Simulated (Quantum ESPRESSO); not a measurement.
**Magnetic state of CrO2 from several starts**

Aim: find out which collinear order of CrO2 costs least.

Calculated with Quantum ESPRESSO 7.5; PBE with U = 2.1 eV on Cr d (ortho-atomic projectors); plane waves with GBRV 1.5 PBE potentials, no spin-orbit coupling.

### 1. Set-up

Symmetry: P4_2/mnm, No. 136, tetragonal system. Conventional cell: a = 4.421 Å, b = 4.421 Å, c = 2.917 Å, α = 90.00°, β = 90.00°, γ = 90.00°. Nearest to Cr lie 6 O at 1.88 to 1.92 Å. O has 3 Cr at 1.88 to 1.92 Å nearest. Farther neighbours and most contacts between anions are not listed.

The cell comes from the Crystallography Open Database.

### 2. Start 1: ferro ++

The signs are those of the starting moments on the seeded atoms, the atoms that are given a moment.

Contents of pw.in:

```
&CONTROL
  calculation = 'scf'
  prefix = 'pwscf'
  outdir = './tmp'
  pseudo_dir = './pseudo'
  disk_io = 'nowf'
/
&SYSTEM
  ibrav = 0
  celldm(1) = 8
  nat = 6
  ntyp = 2
  ecutwfc = 40
  ecutrho = 280
  nbnd = 39
  occupations = 'smearing'
  smearing = 'fd'
  degauss = 0.00999582
  nspin = 2
  starting_magnetization(1) = 0.2143
  starting_magnetization(2) = 0
/
&ELECTRONS
  conv_thr = 1.2d-08
  electron_maxstep = 150
  mixing_beta = 0.3
/
ATOMIC_SPECIES
Cr     51.9961 cr_pbe_v1.5.uspp.F.UPF
O      15.9990 o_pbe_v1.2.uspp.F.UPF
CELL_PARAMETERS alat
   1.0443098996213    0.0000000000000    0.0000000000000
   0.0000000000000    1.0443098996213    0.0000000000000
   0.0000000000000    0.0000000000000    0.6890413881917
ATOMIC_POSITIONS crystal
Cr      0.0000000000    0.0000000000    0.0000000000
Cr      0.5000000000    0.5000000000    0.5000000000
O       0.3010000000    0.3010000000    0.0000000000
O       0.1990000000    0.8010000000    0.5000000000
O       0.6990000000    0.6990000000    0.0000000000
O       0.8010000000    0.1990000000    0.5000000000
K_POINTS automatic
8 8 8 0 0 0
HUBBARD {ortho-atomic}
U Cr-3d 2.1000
```

On the command line:

```bash
OMP_NUM_THREADS=1 mpirun -n 2 pw.x -nk 2 -in pw.in > pw.out
```

What it wrote:

```text
Program PWSCF v.7.5 starts

     Message from routine setup:
     using ibrav=0 with symmetry is DISCOURAGED, use correct ibrav instead

     K-points division:     npool     =       2
     Subspace diagonalization in iterative solution of the eigenvalue problem:

     G-vector sticks info
     --------------------
     sticks:   dense  smooth     PW     G-vecs:    dense   smooth      PW
     Sum        1565     885    285                30497    13155    2353

     Using Slab Decomposition

     bravais-lattice index     =            0
     lattice parameter (alat)  =       8.0000  a.u.
     unit-cell volume          =     384.7460 (a.u.)^3
     number of atoms/cell      =            6
     number of atomic types    =            2
     number of electrons       =        52.00
     number of Kohn-Sham states=           39
     kinetic-energy cutoff     =      40.0000  Ry
     charge density cutoff     =     280.0000  Ry
     scf convergence threshold =      1.2E-08
     mixing beta               =       0.3000
     number of iterations used =            8  plain     mixing
     Exchange-correlation= SLA  PW   PBE  PBE
                           (   1   4   3   4   0   0   0)
     Hubbard projectors: ortho-atomic
     Hubbard parameters of DFT+U (Dudarev formulation) in eV:
     U(Cr-3d) =  2.1000

     Internal variables: lda_plus_u =T, lda_plus_u_kind = 0

     Internal variables: orbital_resolved =F, hub_pot_fix =F, apply_U = F

     celldm(1)=   8.000000  celldm(2)=   0.000000  celldm(3)=   0.000000
     celldm(4)=   0.000000  celldm(5)=   0.000000  celldm(6)=   0.000000

     crystal axes: (cart. coord. in units of alat)
               a(1) = (   1.044310   0.000000   0.000000 )
               a(2) = (   0.000000   1.044310   0.000000 )
               a(3) = (   0.000000   0.000000   0.689041 )

     reciprocal axes: (cart. coord. in units 2 pi/alat)
               b(1) = (  0.957570  0.000000  0.000000 )
               b(2) = (  0.000000  0.957570  0.000000 )
               b(3) = (  0.000000  0.000000  1.451292 )

     PseudoPot. # 1 for Cr read from file:
     cr_pbe_v1.5.uspp.F.UPF
     Pseudo is Ultrasoft + core correction, Zval = 14.0
     Generated by new atomic code, or converted to UPF format
     Using radial grid of  857 points,  6 beta functions with:
                l(1) =   0
                l(2) =   0
                l(3) =   1
                l(4) =   1
                l(5) =   2
                l(6) =   2
     Q(r) pseudized with  8 coefficients,  rinner =    0.950   0.950   0.950
                                                       0.950   0.950

     PseudoPot. # 2 for O  read from file:
     o_pbe_v1.2.uspp.F.UPF
     Pseudo is Ultrasoft + core correction, Zval =  6.0
     Generated by new atomic code, or converted to UPF format
     Using radial grid of  737 points,  5 beta functions with:
                l(1) =   0
                l(2) =   0
                l(3) =   1
                l(4) =   1
                l(5) =   2
     Q(r) pseudized with  8 coefficients,  rinner =    0.900   0.900   0.900
                                                       0.900   0.900

     atomic species   valence    mass     pseudopotential
     Cr               14.00    51.99610     Cr( 1.00)
     O                 6.00    15.99900     O ( 1.00)

     Starting magnetic structure
     atomic species   magnetization
     Cr              0.214
     O               0.000

     16 Sym. Ops., with inversion, found ( 8 have fractional translation)

   Cartesian axes

     site n.     atom                  positions (alat units)
         1        Cr     tau(   1) = (   0.0000000   0.0000000   0.0000000  )
         2        Cr     tau(   2) = (   0.5221549   0.5221549   0.3445207  )
         3        O      tau(   3) = (   0.3143373   0.3143373   0.0000000  )
         4        O      tau(   4) = (   0.2078177   0.8364922   0.3445207  )
         5        O      tau(   5) = (   0.7299726   0.7299726   0.0000000  )
         6        O      tau(   6) = (   0.8364922   0.2078177   0.3445207  )

     number of k points=    75  Fermi-Dirac smearing, width (Ry)=  0.0100
                       cart. coord. in units 2pi/alat
        k(    1) = (   0.0000000   0.0000000   0.0000000), wk =   0.0019531
        k(    2) = (   0.0000000   0.0000000   0.1814115), wk =   0.0039062
        k(    3) = (   0.0000000   0.0000000   0.3628229), wk =   0.0039062
        k(    4) = (   0.0000000   0.0000000   0.5442344), wk =   0.0039062
        k(    5) = (   0.0000000   0.0000000  -0.7256458), wk =   0.0019531
        [... 70 further k-points ...]

     Dense  grid:    30497 G-vectors     FFT dimensions: (  48,  48,  30)

     Smooth grid:    13155 G-vectors     FFT dimensions: (  36,  36,  24)

     Check: negative core charge=   -0.000008
     Generating pointlists ...
     new r_m :   0.1834 (alat units)  1.4670 (a.u.) for type    1
     new r_m :   0.1834 (alat units)  1.4670 (a.u.) for type    2

     Initial potential from superposition of free atoms

     starting charge      50.0000, renormalised to      52.0000

     negative rho (up, down):  2.247E-03 1.448E-03

     STARTING HUBBARD OCCUPATIONS:

     =================== HUBBARD OCCUPATIONS ===================
     ------------------------ ATOM    1 ------------------------
     Tr[ns(  1)] (up, down, total) =   3.40000  0.00000  3.40000
     Atomic magnetic moment for atom   1 =   3.40000
     [... lines left out ...]
     ------------------------ ATOM    2 ------------------------
     Tr[ns(  2)] (up, down, total) =   3.40000  0.00000  3.40000
     Atomic magnetic moment for atom   2 =   3.40000
     [... lines left out ...]
     Number of occupied Hubbard levels =    6.8000

     Atomic wfc used for Hubbard projectors are orthogonalized

     Starting wfcs are   36 randomized atomic wfcs +    3 random wfcs

     Self-consistent Calculation

     iteration #  1     ecut=    40.00 Ry     beta= 0.30
     Davidson diagonalization with overlap
     ethr =  1.00E-02,  avg # of iterations =  6.0

     =================== HUBBARD OCCUPATIONS ===================
     ------------------------ ATOM    1 ------------------------
     Tr[ns(  1)] (up, down, total) =   2.50496  0.41599  2.92095
     Atomic magnetic moment for atom   1 =   2.08897
     [... lines left out ...]
     ------------------------ ATOM    2 ------------------------
     Tr[ns(  2)] (up, down, total) =   2.50496  0.41599  2.92095
     Atomic magnetic moment for atom   2 =   2.08897
     [... lines left out ...]
     Number of occupied Hubbard levels =    5.8419

     negative rho (up, down):  2.007E-03 2.335E-03

     total energy              =    -479.36811432 Ry
     estimated scf accuracy    <       3.52710870 Ry

     total magnetization       =     4.00 Bohr mag/cell
     absolute magnetization    =     4.41 Bohr mag/cell

     iteration #  2     ecut=    40.00 Ry     beta= 0.30
     Davidson diagonalization with overlap
     ethr =  6.78E-03,  avg # of iterations =  1.6

     negative rho (up, down):  1.436E-03 2.598E-03

     total energy              =    -479.99165405 Ry
     estimated scf accuracy    <       0.99510668 Ry

     total magnetization       =     4.15 Bohr mag/cell
     absolute magnetization    =     5.66 Bohr mag/cell

     iteration #  3     ecut=    40.00 Ry     beta= 0.30
     Davidson diagonalization with overlap
     ethr =  1.91E-03,  avg # of iterations =  1.0

     negative rho (up, down):  5.796E-04 4.069E-03

     total energy              =    -480.14271648 Ry
     estimated scf accuracy    <       0.15832928 Ry

     total magnetization       =     4.00 Bohr mag/cell
     absolute magnetization    =     5.08 Bohr mag/cell

     [... further iterations left out ...]

     iteration # 10     ecut=    40.00 Ry     beta= 0.30
     Davidson diagonalization with overlap
     ethr =  1.62E-08,  avg # of iterations =  1.5

     negative rho (up, down):  0.000E+00 6.114E-03

     total energy              =    -480.20123874 Ry
     estimated scf accuracy    <       0.00000034 Ry

     total magnetization       =     4.00 Bohr mag/cell
     absolute magnetization    =     5.47 Bohr mag/cell

     iteration # 11     ecut=    40.00 Ry     beta= 0.30
     Davidson diagonalization with overlap
     ethr =  6.61E-10,  avg # of iterations =  2.0

     negative rho (up, down):  0.000E+00 6.115E-03

     total energy              =    -480.20123924 Ry
     estimated scf accuracy    <       0.00000007 Ry

     total magnetization       =     4.00 Bohr mag/cell
     absolute magnetization    =     5.47 Bohr mag/cell

     iteration # 12     ecut=    40.00 Ry     beta= 0.30
     Davidson diagonalization with overlap
     ethr =  1.27E-10,  avg # of iterations =  1.1

     negative rho (up, down):  0.000E+00 6.116E-03

     total energy              =    -480.20123946 Ry
     estimated scf accuracy    <       0.00000002 Ry

     total magnetization       =     4.00 Bohr mag/cell
     absolute magnetization    =     5.47 Bohr mag/cell

     iteration # 13     ecut=    40.00 Ry     beta= 0.30
     Davidson diagonalization with overlap
     ethr =  2.95E-11,  avg # of iterations =  2.0

     negative rho (up, down):  0.000E+00 6.116E-03

     Magnetic moment per site  (integrated on atomic sphere of radius R)
     atom   1 (R=0.183)  charge= 10.5337  magn=  1.9001
     atom   2 (R=0.183)  charge= 10.5337  magn=  1.9001
     atom   3 (R=0.183)  charge=  5.2330  magn= -0.1622
     atom   4 (R=0.183)  charge=  5.2330  magn= -0.1622
     atom   5 (R=0.183)  charge=  5.2330  magn= -0.1622
     atom   6 (R=0.183)  charge=  5.2330  magn= -0.1622

     End of self-consistent calculation

     =================== HUBBARD OCCUPATIONS ===================
     ------------------------ ATOM    1 ------------------------
     Tr[ns(  1)] (up, down, total) =   3.21958  0.84129  4.06086
     Atomic magnetic moment for atom   1 =   2.37829
     [... lines left out ...]
     ------------------------ ATOM    2 ------------------------
     Tr[ns(  2)] (up, down, total) =   3.21958  0.84129  4.06086
     Atomic magnetic moment for atom   2 =   2.37829
     [... lines left out ...]
     Number of occupied Hubbard levels =    8.1217

     Number of k-points >= 100: set verbosity='high' to print the bands.

     the Fermi energy is    10.5111 ev

!    total energy              =    -480.20123967 Ry
     estimated scf accuracy    <          2.0E-09 Ry
     smearing contrib. (-TS)   =      -0.00564664 Ry
     internal energy E=F+TS    =    -480.19559304 Ry

     The total energy is F=E-TS. E is the sum of the following terms:
     one-electron contribution =    -202.54214835 Ry
     hartree contribution      =     127.80334367 Ry
     xc contribution           =     -74.05590075 Ry
     ewald contribution        =    -331.63635336 Ry
     Hubbard energy            =       0.23546576 Ry

     total magnetization       =     4.00 Bohr mag/cell
     absolute magnetization    =     5.47 Bohr mag/cell

     convergence has been achieved in  13 iterations

=------------------------------------------------------------------------------=
   JOB DONE.
=------------------------------------------------------------------------------=
```

It took 85 s on 2 MPI ranks of Arm Neoverse V2, shared host; peak memory 0.37 GiB.

Spin moment in the atom's sphere by atom:

```csv
atom,spin moment in the atom's sphere (μB)
Cr1,1.90
Cr2,1.90
O3,-0.16
O4,-0.16
O5,-0.16
O6,-0.16
```

Read from the output:

```yaml
smearing_term_ts: 0.07683 eV
magnetization: 4 μB
absolute_magnetization: 5.468 μB
final_state: ferromagnetic
```

(Part 1 of 2 ends here.)

[Logs and program files are shortened in this print: banners, set-up blocks, solver, clock and traceback lines can be left out without a mark of their own.]

[Logs are printed without paths, hosts, clocks, repeated set-up lines and the standing remarks that a program may print on its own settings, such as how far it seeks lower states.]

[Hosts, paths, dates, database ids (printed as entryN), source tags and the programs' standing remarks are cut or masked in the printed files.]

[Where a cell is said to come from a database of computed structures, the database is the Materials Project.]
